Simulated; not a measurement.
# Dielectric response of AgBr (001) films

Aim: the electronic and static ε of rocksalt AgBr (001) from films of several thicknesses in a field.

Method: plane-wave DFT, PBE, built-in PAW (set soft_1); PAW set soft_1, in the first sound run; inputs show where later runs differ.

### Step 1. The starting structure

The cell holds 6 atoms: 3 Ag and 3 Br. Cell: a = 4.080 Å, b = 4.080 Å, c = 23.770 Å, α = 90.0°, β = 90.0°, γ = 90.0°. It derives from AgBr (rocksalt AgBr). Vacuum lies along c.

### Step 2. Relaxation, 6 atoms, units 3

The structure is relaxed first, because levels and dipoles at a surface follow the positions of the outer atoms.

input.yaml

```yaml
crystal:
  lattice:
    - [4.08000613, 0.0, 0.0]
    - [0.0, 4.08000613, 0.0]
    - [0.0, 0.0, 23.77]
  atoms:
    - { symbol: Ag, position: [0.5, 0.5, 0.3786285233] }
    - { symbol: Br, position: [0.0, 0.0, 0.3786285233] }
    - { symbol: Ag, position: [0.0, 0.0, 0.5] }
    - { symbol: Br, position: [0.5, 0.5, 0.5] }
    - { symbol: Ag, position: [0.5, 0.5, 0.6213714767] }
    - { symbol: Br, position: [0.0, 0.0, 0.6213714767] }
kpoints:
  mp_grid: { grid: [6, 6, 1] }
hamiltonian:
  xc: pbe
  pseudopotentials: { kind: paw, paw: { folder: soft_1 } }
scf:
  occupations: { method: fixed }
  convergence: { dr2_threshold: 1.0e-09 }
efield:
  axis: 3
  dipole_correction: true
  ramp_position: 0.97
  ramp_width: 0.06
relax:
  f_tol: 0.003
  max_steps: 100
output:
  write_potential: true
  write_density: true
  volumetric_format: npy
```

Started as:

```
$ dft run input.yaml --threads 4 --pin off --max-ram 8192MiB --backend cpu --events-out ev --progress --plain --runs-dir out
```

Numbers of over 12 decimals in the logs are rounded to 6 here.

The program printed:

```text
Engine: dft, aarch64-unknown-linux-gnu
Pseudopotentials: kind: paw
Pseudopotential: Ag, paw, valence charge 19, recommended cutoff 420 eV (normal), soft_1/Ag.paw
Pseudopotential: Br, paw, valence charge 7, recommended cutoff 420 eV (normal), soft_1/Br.paw
Functional definition: PBE
  parameter kappa = 0.804
  parameter beta = 0.066725
  exchange = pbe_x(kappa = kappa, mu = beta*pi^2/3)
  correlation = pbe_c(beta = beta)
Crystal: 6 atoms, lattice volume = 395.686 Å³
Basis set: ecut = 420 eV, 7751 PW (Γ), exchange–correlation on 60×60×320 points (8 copies of the dense FFT grid, shifted against one another)
Bands: 47, of which v1, the nominal top of the filled ones, is band 39 counted from 1 (38 counted from 0)
Symmetry: 8 space group operations
k-points: 10 of 36
Non-local potential: Ag, projectors of the file, l = 0: 3, l = 1: 2, l = 2: 2, l = 3: 1
Non-local potential: Br, projectors of the file, l = 0: 2, l = 1: 2, l = 2: 2
PAW form: soft (Blöchl's): semilocal exchange-correlation on the pseudo side does not see the compensation charge
PAW one-centre angular grid: Ag, 590 points (default); XC on 64 Gauss nodes
PAW one-centre angular grid: Br, 110 points (default); XC on 64 Gauss nodes
Initial density: superposition of atomic densities (neutral atoms: chi_scale 0, normalization atom)
Initial wavefunctions: pseudopotential atomic-orbital guess
Functional: x = pbe(κ = 0.804, μ = 0.219515), c = pbe(β = 0.066725)
iter 1 solved again at ethr=1.85e-3 eV; its pass at ethr=3.10e-3 eV (dr2=1.44e0 eV) is discarded
SCF iter   1: F=—  HF=-31123.526903 eV  |F-HF|=—  |Δ(HF+E_count)|=         —  Δρ=1.23e-2  dr2=1.43e0  ethr=1.85e-3  p=0.000 e·Å  D=2.84e-14 V/Å  ΔV_dip=-0.00 eV  dr2_dipole=3.13e-10  V_vac-E_F(+/−)=5.68/5.68 eV  ⟨swp⟩=1.0  Hψ=2158  notcnv=0  defer=43
efield: sawtooth ramp at fractional position 0.9700 (set: `efield.ramp_position`, or a place that a band, a saddle search or an elastic batch's reference lends), width 0.0600; the density the first Hamiltonian is built on has a dipole p = 0.000 e·Å; the dipole correction subtracts the counter field D = 2.84e-14 V/Å, which shifts the + side's vacuum level by -0.00 eV against the − side's; the planar-averaged density in the ramp window peaks in size at 2.4e-7 e/Å³
preconditioner: auto → Resta (q_TF=auto, 2.081 Å⁻¹)  ε∞=3.4  [insulator: Δε(μ)=0.871 eV  Ē_g=8.918 eV  n_scr=58 (ndim 8)  ℏωp=13.7 eV  f_vac=0.600  ε∞_Penn≈3.4  vacuum switching on, ρ_ref=5.8e-3 e/Å³]
SCF iter   2: F=—  HF=-31123.109777 eV  |F-HF|=—  |Δ(HF+E_count)|=   4.17e-1  Δρ=5.56e-3  dr2=1.63e-1  ethr=1.84e-3  p=-0.000 e·Å  D=-3.02e-6 V/Å  ΔV_dip=0.00 eV  dr2_dipole=1.10e-10  V_vac-E_F(+/−)=5.50/5.50 eV  ⟨swp⟩=2.9  Hψ=711  notcnv=0  defer=60
density mixer auto → msr1: gapped (density of states about μ 0.13 of a free-electron gas's, 58 screened modes)
SCF iter   3: F=—  HF=-31123.069848 eV  |F-HF|=—  |Δ(HF+E_count)|=   3.99e-2  Δρ=2.27e-3  dr2=2.51e-2  ethr=2.08e-4  p=-0.000 e·Å  D=-2.58e-7 V/Å  ΔV_dip=0.00 eV  dr2_dipole=7.03e-13  V_vac-E_F(+/−)=5.21/5.21 eV  ⟨swp⟩=2.6  Hψ=882  notcnv=0  defer=60
SCF iter   4: F=—  HF=-31123.067806 eV  |F-HF|=—  |Δ(HF+E_count)|=   2.04e-3  Δρ=9.05e-4  dr2=2.72e-3  ethr=3.22e-5  p=0.000 e·Å  D=2.79e-7 V/Å  ΔV_dip=-0.00 eV  dr2_dipole=3.94e-12  V_vac-E_F(+/−)=5.16/5.16 eV  ⟨swp⟩=2.9  Hψ=711  notcnv=0  defer=60
SCF iter   5: F=—  HF=-31123.068434 eV  |F-HF|=—  |Δ(HF+E_count)|=   6.28e-4  Δρ=1.28e-4  dr2=9.36e-5  ethr=3.48e-6  p=-0.000 e·Å  D=-4.08e-7 V/Å  ΔV_dip=0.00 eV  dr2_dipole=3.56e-12  V_vac-E_F(+/−)=5.11/5.11 eV  ⟨swp⟩=2.0  Hψ=702  notcnv=0  defer=60
SCF iter   6: F=—  HF=-31123.068483 eV  |F-HF|=—  |Δ(HF+E_count)|=   4.92e-5  Δρ=3.37e-5  dr2=7.83e-6  ethr=1.20e-7  p=0.000 e·Å  D=4.13e-7 V/Å  ΔV_dip=-0.00 eV  dr2_dipole=5.75e-12  V_vac-E_F(+/−)=5.10/5.10 eV  ⟨swp⟩=2.0  Hψ=699  notcnv=0  defer=56
SCF iter   7: F=—  HF=-31123.068468 eV  |F-HF|=—  |Δ(HF+E_count)|=   1.52e-5  Δρ=1.62e-5  dr2=1.27e-6  ethr=1.00e-8  p=-0.000 e·Å  D=-1.16e-7 V/Å  ΔV_dip=0.00 eV  dr2_dipole=4.61e-13  V_vac-E_F(+/−)=5.09/5.09 eV  ⟨swp⟩=2.0  Hψ=680  notcnv=0  defer=42
SCF iter   8: F=—  HF=-31123.068617 eV  |F-HF|=—  |Δ(HF+E_count)|=   1.49e-4  Δρ=1.19e-5  dr2=4.58e-7  ethr=1.63e-9  p=-0.000 e·Å  D=-9.49e-9 V/Å  ΔV_dip=0.00 eV  dr2_dipole=2.35e-14  V_vac-E_F(+/−)=5.09/5.09 eV  ⟨swp⟩=2.0  Hψ=840  notcnv=0  defer=37
SCF iter   9: F=—  HF=-31123.068617 eV  |F-HF|=—  |Δ(HF+E_count)|=   1.29e-7  Δρ=1.07e-6  dr2=5.85e-9  ethr=5.87e-10  p=-0.000 e·Å  D=-1.29e-8 V/Å  ΔV_dip=0.00 eV  dr2_dipole=1.23e-14  V_vac-E_F(+/−)=5.09/5.09 eV  ⟨swp⟩=2.1  Hψ=741  notcnv=0  defer=38
SCF iter  10: F=-31123.068617 eV  HF=-31123.068617 eV  |F-HF|=1.10e-9  |Δ(HF+E_count)|=   6.10e-9  Δρ=4.51e-7  dr2=7.72e-10  ethr=1.28e-12  p=0.000 e·Å  D=1.70e-8 V/Å  ΔV_dip=-0.00 eV  dr2_dipole=1.56e-14  V_vac-E_F(+/−)=5.09/5.09 eV  ⟨swp⟩=8.2  Hψ=2791  notcnv=0
SCF 1 converged in 10 iterations: F = -31123.068617 eV  dr2 = 7.72e-10
  greatest PAW one-centre occupation: 1.001 electrons in one spin orbital (limit 2), on the Ag atom at site 2 (counted from 0), in its partial waves of l = 0
relax step   1: F+E_penalty+E_count = -31123.06861710 eV  Δ(F+E_penalty+E_count) = +0.000e0 eV  max|allowed force component| = 2.569e-1 eV/Å  Δτ_max = 0.0000 Å  (10 SCF iters, accepted)
Initial density: handed on by an earlier stage of this run
Initial wavefunctions: those handed on with the density
iter 1 solved again at ethr=5.16e-5 eV; its pass at ethr=3.10e-3 eV (dr2=4.02e-2 eV) is discarded
SCF iter   1: F=—  HF=-31123.114026 eV  |F-HF|=—  |Δ(HF+E_count)|=         —  Δρ=1.49e-3  dr2=4.09e-2  ethr=5.16e-5  p=0.000 e·Å  D=1.70e-8 V/Å  ΔV_dip=-0.00 eV  dr2_dipole=5.06e-13  V_vac-E_F(+/−)=5.09/5.09 eV  ⟨swp⟩=1.9  Hψ=1450  notcnv=0  defer=57
efield: sawtooth ramp at fractional position 0.9700 (set: `efield.ramp_position`, or a place that a band, a saddle search or an elastic batch's reference lends), width 0.0600; the density the first Hamiltonian is built on has a dipole p = 0.000 e·Å; the dipole correction subtracts the counter field D = 1.70e-8 V/Å, which shifts the + side's vacuum level by -0.00 eV against the − side's; the planar-averaged density in the ramp window peaks in size at 7.4e-7 e/Å³
preconditioner: auto → Resta (q_TF=auto, 2.081 Å⁻¹)  ε∞=3.4  [insulator: Δε(μ)=0.720 eV  Ē_g=8.891 eV  n_scr=58 (ndim 8)  ℏωp=13.7 eV  f_vac=0.601  ε∞_Penn≈3.4  vacuum switching on, ρ_ref=5.7e-3 e/Å³]
[...]
density mixer auto → broyden: gapped, where msr1 would fit the directions that read negative (density of states about μ 0.11 of a free-electron gas's, 58 screened modes)
SCF iter   3: F=—  HF=-31123.105397 eV  |F-HF|=—  |Δ(HF+E_count)|=   4.94e-5  Δρ=5.99e-5  dr2=1.89e-5  ethr=2.82e-7  p=-0.000 e·Å  D=-8.00e-9 V/Å  ΔV_dip=0.00 eV  dr2_dipole=6.29e-16  V_vac-E_F(+/−)=5.40/5.40 eV  ⟨swp⟩=2.0  Hψ=625  notcnv=0  defer=53  κ⁻¹=1.8e-2(r=2)
SCF iter   4: F=—  HF=-31123.105399 eV  |F-HF|=—  |Δ(HF+E_count)|=   2.16e-6  Δρ=1.35e-5  dr2=9.61e-7  ethr=2.42e-8  p=0.000 e·Å  D=1.25e-9 V/Å  ΔV_dip=-0.00 eV  dr2_dipole=3.22e-14  V_vac-E_F(+/−)=5.40/5.40 eV  ⟨swp⟩=2.0  Hψ=710  notcnv=0  defer=41  κ⁻¹=1.1e-3(r=3)
SCF iter   5: F=—  HF=-31123.105552 eV  |F-HF|=—  |Δ(HF+E_count)|=   1.53e-4  Δρ=8.00e-6  dr2=1.95e-7  ethr=1.23e-9  p=-0.000 e·Å  D=-2.82e-8 V/Å  ΔV_dip=0.00 eV  dr2_dipole=2.80e-16  V_vac-E_F(+/−)=5.40/5.40 eV  ⟨swp⟩=2.0  Hψ=671  notcnv=0  defer=36  κ⁻¹=1.7e-4(r=4)
SCF iter   6: F=—  HF=-31123.105552 eV  |F-HF|=—  |Δ(HF+E_count)|=   8.49e-8  Δρ=1.49e-6  dr2=9.27e-9  ethr=2.50e-10  p=-0.000 e·Å  D=-2.78e-8 V/Å  ΔV_dip=0.00 eV  dr2_dipole=2.59e-14  V_vac-E_F(+/−)=5.40/5.40 eV  ⟨swp⟩=2.0  Hψ=668  notcnv=0  defer=37  κ⁻¹=1.5e-5(r=5)
SCF iter   7: F=—  HF=-31123.105552 eV  |F-HF|=—  |Δ(HF+E_count)|=   1.21e-8  Δρ=7.26e-7  dr2=2.05e-9  ethr=1.28e-12  p=0.000 e·Å  D=2.45e-9 V/Å  ΔV_dip=-0.00 eV  dr2_dipole=8.11e-16  V_vac-E_F(+/−)=5.40/5.40 eV  ⟨swp⟩=8.4  Hψ=2852  notcnv=0  κ⁻¹=1.5e-6(r=6)
SCF iter   8: F=-31123.105552 eV  HF=-31123.105552 eV  |F-HF|=7.39e-10  |Δ(HF+E_count)|=   5.25e-9  Δρ=1.59e-7  dr2=9.62e-11  ethr=1.28e-12  p=0.000 e·Å  D=1.63e-11 V/Å  ΔV_dip=-0.00 eV  dr2_dipole=1.40e-17  V_vac-E_F(+/−)=5.40/5.40 eV  ⟨swp⟩=8.0  Hψ=2614  notcnv=0
SCF 3 converged in 8 iterations: F = -31123.105552 eV  dr2 = 9.62e-11
relax step   3: F+E_penalty+E_count = -31123.10555204 eV  Δ(F+E_penalty+E_count) = -1.320e-3 eV  max|allowed force component| = 4.362e-3 eV/Å  Δτ_max = 0.0282 Å  (8 SCF iters, accepted)
SCF iter   1: F=—  HF=-31123.105413 eV  |F-HF|=—  |Δ(HF+E_count)|=         —  Δρ=5.89e-5  dr2=1.71e-5  ethr=8.75e-7  p=0.000 e·Å  D=1.63e-11 V/Å  ΔV_dip=-0.00 eV  dr2_dipole=8.09e-16  V_vac-E_F(+/−)=5.40/5.40 eV  ⟨swp⟩=3.1  Hψ=1046  notcnv=0  defer=60
efield: sawtooth ramp at fractional position 0.9700 (set: `efield.ramp_position`, or a place that a band, a saddle search or an elastic batch's reference lends), width 0.0600; the density the first Hamiltonian is built on has a dipole p = 0.000 e·Å; the dipole correction subtracts the counter field D = 1.63e-11 V/Å, which shifts the + side's vacuum level by -0.00 eV against the − side's; the planar-averaged density in the ramp window peaks in size at 5.8e-7 e/Å³
preconditioner: auto → Resta (q_TF=auto, 2.081 Å⁻¹)  ε∞=3.4  [insulator: Δε(μ)=0.849 eV  Ē_g=8.943 eV  n_scr=58 (ndim 8)  ℏωp=13.7 eV  f_vac=0.600  ε∞_Penn≈3.4  vacuum switching on, ρ_ref=5.8e-3 e/Å³]
SCF iter   2: F=—  HF=-31123.105407 eV  |F-HF|=—  |Δ(HF+E_count)|=   5.68e-6  Δρ=2.99e-5  dr2=3.39e-6  ethr=2.19e-8  p=0.000 e·Å  D=4.99e-9 V/Å  ΔV_dip=-0.00 eV  dr2_dipole=3.98e-16  V_vac-E_F(+/−)=5.40/5.40 eV  ⟨swp⟩=1.7  Hψ=625  notcnv=0  defer=53  κ⁻¹=1.0e0(r=1)
density mixer auto → broyden: gapped, where msr1 would fit the directions that read negative (density of states about μ 0.11 of a free-electron gas's, 58 screened modes)
SCF iter   3: F=—  HF=-31123.105579 eV  |F-HF|=—  |Δ(HF+E_count)|=   1.72e-4  Δρ=7.35e-6  dr2=2.04e-7  ethr=4.34e-9  p=0.000 e·Å  D=1.04e-8 V/Å  ΔV_dip=-0.00 eV  dr2_dipole=1.52e-15  V_vac-E_F(+/−)=5.41/5.41 eV  ⟨swp⟩=2.0  Hψ=633  notcnv=0  defer=34  κ⁻¹=2.6e-2(r=2)
SCF iter   4: F=—  HF=-31123.105579 eV  |F-HF|=—  |Δ(HF+E_count)|=   4.39e-8  Δρ=1.83e-6  dr2=1.03e-8  ethr=2.61e-10  p=0.000 e·Å  D=5.86e-10 V/Å  ΔV_dip=-0.00 eV  dr2_dipole=5.76e-15  V_vac-E_F(+/−)=5.41/5.41 eV  ⟨swp⟩=2.0  Hψ=713  notcnv=0  defer=34  κ⁻¹=1.1e-3(r=3)
SCF iter   5: F=—  HF=-31123.105579 eV  |F-HF|=—  |Δ(HF+E_count)|=   1.19e-8  Δρ=7.46e-7  dr2=1.69e-9  ethr=1.28e-12  p=-0.000 e·Å  D=-1.46e-8 V/Å  ΔV_dip=0.00 eV  dr2_dipole=8.22e-15  V_vac-E_F(+/−)=5.41/5.41 eV  ⟨swp⟩=8.5  Hψ=2871  notcnv=0  κ⁻¹=3.4e-4(r=4)
SCF iter   6: F=-31123.105579 eV  HF=-31123.105579 eV  |F-HF|=9.42e-10  |Δ(HF+E_count)|=   1.16e-9  Δρ=1.51e-7  dr2=4.62e-11  ethr=1.28e-12  p=0.000 e·Å  D=6.59e-10 V/Å  ΔV_dip=-0.00 eV  dr2_dipole=1.53e-16  V_vac-E_F(+/−)=5.41/5.41 eV  ⟨swp⟩=8.1  Hψ=2647  notcnv=0
SCF 4 converged in 6 iterations: F = -31123.105579 eV  dr2 = 4.62e-11
relax step   4: F+E_penalty+E_count = -31123.10557876 eV  Δ(F+E_penalty+E_count) = -2.672e-5 eV  max|allowed force component| = 7.086e-4 eV/Å  Δτ_max = 0.0044 Å  (6 SCF iters, accepted)
NSCF: frozen V_eff on 10 k-points
the band table was solved once a step of the walk had ended and its energy, with any forces and stress, was formed, with the checks that follow a solve (2752 applications of the Hamiltonian). They found nothing against the state; the energy, forces and stress were not computed again (output.eigenvalues in the input reference)
SCF converged after 6 iterations
Stability not checked: this state was not tested for a lower state beside it, because the mixer in use, unlike msr1, does not test its closes by its own steps (another_mixer; see scf.mixing.algorithm and scf.lower_state_search)
Free energy (F): -31123.105579 eV
Harris-Foulkes:  -31123.105579 eV  (|F-HF|=9.42e-10)
Internal energy: -31123.105579 eV  (E = F + TS)
E sigma→0 (E₀):  -31123.105579 eV
Fermi energy:    -0.546288 eV
Dipole field:    D = -0.000000 V/Å  (p = -0.000000 e·Å, saw-weighted, corrected)
Work function:   Φ+ = 5.4051 eV   Φ− = 5.4051 eV
Levels:          The Fermi level and band energies are counted from a zero that moves with the ramp; work functions are not
--- Per-component energies (eV) ---
  E_band       = -1761.405186
  E_kinetic    = 1798.411394
  E_local      = -64779.090844  (includes V_loc(G=0)·N_el)
  E_nonlocal   = 256.790538
  E_hartree    = 31705.946602
  E_xc         = -1060.537110
  E_vxc        = -920.570538  (∫ρ·V_xc dr)
  E_paw        = -18816.085606  (= ΣΔE_a)
  E_vpaw       = -1528.840191  (= ΣTr[D̂ρ^β])
  E_aug_tail   = 0.001119  (compensation charges beyond the density's cutoff)
  E_efield     = 0.000000  (sawtooth field / dipole correction)
  E_vefield    = 0.000000  (∫n·V_field dr)
  E_ewald      = 19771.458328
  E_smearing   = -0.000000  (= −TS)
  E_closure    = -0.000000  (closes the sum)
  Σ components = -31123.105579   (vs F -31123.105579, Δ=0.00e0)
--- Forces (eV/Å), atoms counted from 1 ---
  atom   1  Ag    -0.00000000     0.00000000     0.00070856
  atom   2  Br     0.00000000     0.00000000    -0.00023662
  atom   3  Ag     0.00000000     0.00000000    -0.00000001
  atom   4  Br     0.00000000     0.00000000    -0.00000002
  atom   5  Ag     0.00000000     0.00000000    -0.00070856
  atom   6  Br    -0.00000000     0.00000000     0.00023665
  max |Σ_I F_I| component: 3.62e-9 eV/Å
--- Band table (eV; the first three rows and the last of 10) ---
  k-point 0: bands = [... 35 lower, -2.3488, -2.3488, -2.2726, -2.0045, 0.3028, 1.2690, 1.5131, 4.3431, ... 4 higher]
  k-point 1: bands = [... 35 lower, -1.8655, -1.7765, -1.7647, -1.5736, 1.1722, 1.8293, 2.1026, 4.4256, ... 4 higher]
  k-point 2: bands = [... 35 lower, -1.4005, -1.1517, -0.9718, -0.9181, 2.6799, 2.9179, 3.2561, 4.3381, ... 4 higher]
  k-point 9: bands = [... 35 lower, -2.8132, -2.5652, -2.3261, -2.1010, 1.0567, 1.8180, 1.8296, 6.1875, ... 4 higher]
--- Relaxed structure (4 steps of the walk, 4 accepted, 0 SCFs on fresh bases) ---
  F+E_penalty+E_count = -31123.10557876 eV   max|allowed force component| = 7.086e-4 eV/Å
  atoms:
    - { symbol: Ag, position: [0.5, 0.5, 0.379217] }
    - { symbol: Br, position: [0, 0.0, 0.372483] }
    - { symbol: Ag, position: [0, 0.0, 0.500000] }
    - { symbol: Br, position: [0.5, 0.5, 0.500000] }
    - { symbol: Ag, position: [0.5, 0.5, 0.620783] }
    - { symbol: Br, position: [0, 0.0, 0.627517] }
```

Run time: 13 s. Hardware: 4 threads of Arm Neoverse V2, shared host; peak memory 0.73 GiB; 50 s of CPU time.

Step by step:

| step | energy less that of the first step (eV) | largest force component (eV/Å) |
| --- | --- | --- |
| 1 | 0.0000 | 0.2569 |
| 2 | -0.0356 | 0.0437 |
| 3 | -0.0369 | 0.0044 |
| 4 | -0.0370 | 0.0007 |

Forces are held to the 8 operations that the run works with; a distortion that breaks them can't arise in this run.

The atoms that moved most (Å):

| atom | dx | dy | dz | length |
| --- | --- | --- | --- | --- |
| Br2 | 0.000 | 0.000 | -0.146 | 0.146 |
| Br6 | 0.000 | 0.000 | 0.146 | 0.146 |
| Ag1 | 0.000 | 0.000 | 0.014 | 0.014 |
| Ag5 | 0.000 | 0.000 | -0.014 | 0.014 |

The relaxed structure:

```xyz
6
Lattice="4.0800 0.0000 0.0000 0.0000 4.0800 0.0000 0.0000 0.0000 23.7700" Properties=species:S:1:pos:R:3
Ag    2.0400    2.0400    9.0140
Br    0.0000    0.0000    8.8539
Ag    0.0000    0.0000   11.8850
Br    2.0400    2.0400   11.8850
Ag    2.0400    2.0400   14.7560
Br    0.0000    0.0000   14.9161
```

This step gave:

```yaml
gap_on_the_k_mesh: 0.8491 eV
dipole_along_the_normal: -2.44e-8 e·Å
ionisation_energy_upper_face: 5.405 eV
electron_affinity_upper_face: 4.556 eV
```

Running mean over 2.885 Å of the planar mean; the ramp of the sawtooth is left out. The electron's electrostatic potential energy less the highest filled level by z:

z (Å), electron's electrostatic potential energy less the highest filled level (eV) and a bar from the least value:
```
      3.0       5.41 ##############################
      3.5       5.41 ##############################
      4.0       5.40 ##############################
      4.5       5.40 ##############################
      5.0       5.40 ##############################
      5.5       5.39 ##############################
      6.0       5.33 ##############################
      6.5       5.06 #############################
      7.0       3.84 ########################
      7.5       1.34 ###############
      8.0      -1.00 ######
      8.5      -2.11 #
      9.0      -2.36 #
      9.5      -2.34 #
     10.0      -2.12 #
     10.5      -2.06 ##
     11.0      -2.30 #
     11.5      -2.47 
     12.0      -2.50 
     12.5      -2.42 
     13.0      -2.16 #
     13.5      -2.05 ##
     14.0      -2.23 #
     14.5      -2.37 
     15.0      -2.30 #
     15.5      -1.76 ###
     16.0      -0.03 #########
     16.5       2.57 ###################
     17.0       4.59 ###########################
     17.5       5.23 #############################
     18.0       5.37 ##############################
     18.5       5.40 ##############################
     19.0       5.40 ##############################
     19.5       5.40 ##############################
     20.0       5.40 ##############################
     20.5       5.41 ##############################
```

The relaxation took 4 steps and lowered the energy by 0.037 eV; the largest force on the free atoms ends at 7.1e-4 eV/Å.

The gap is 0.85 eV, with the valence edge 5.41 eV and the conduction edge 4.56 eV under the upper vacuum level.

[end of part 1 of 5]

[Logs are printed without paths, hosts, clocks, repeated set-up lines and the standing remarks that a program may print on its own settings, such as how far it seeks lower states.]

[Hosts, paths, dates, database ids (printed as entryN), source tags and the programs' standing remarks are cut or masked in the printed files.]

[Maps of the electrostatic potential energy from the program leave out the sawtooth potential of an applied field or a dipole correction, so their vacuum need not be flat; planar profiles and work functions include it.]
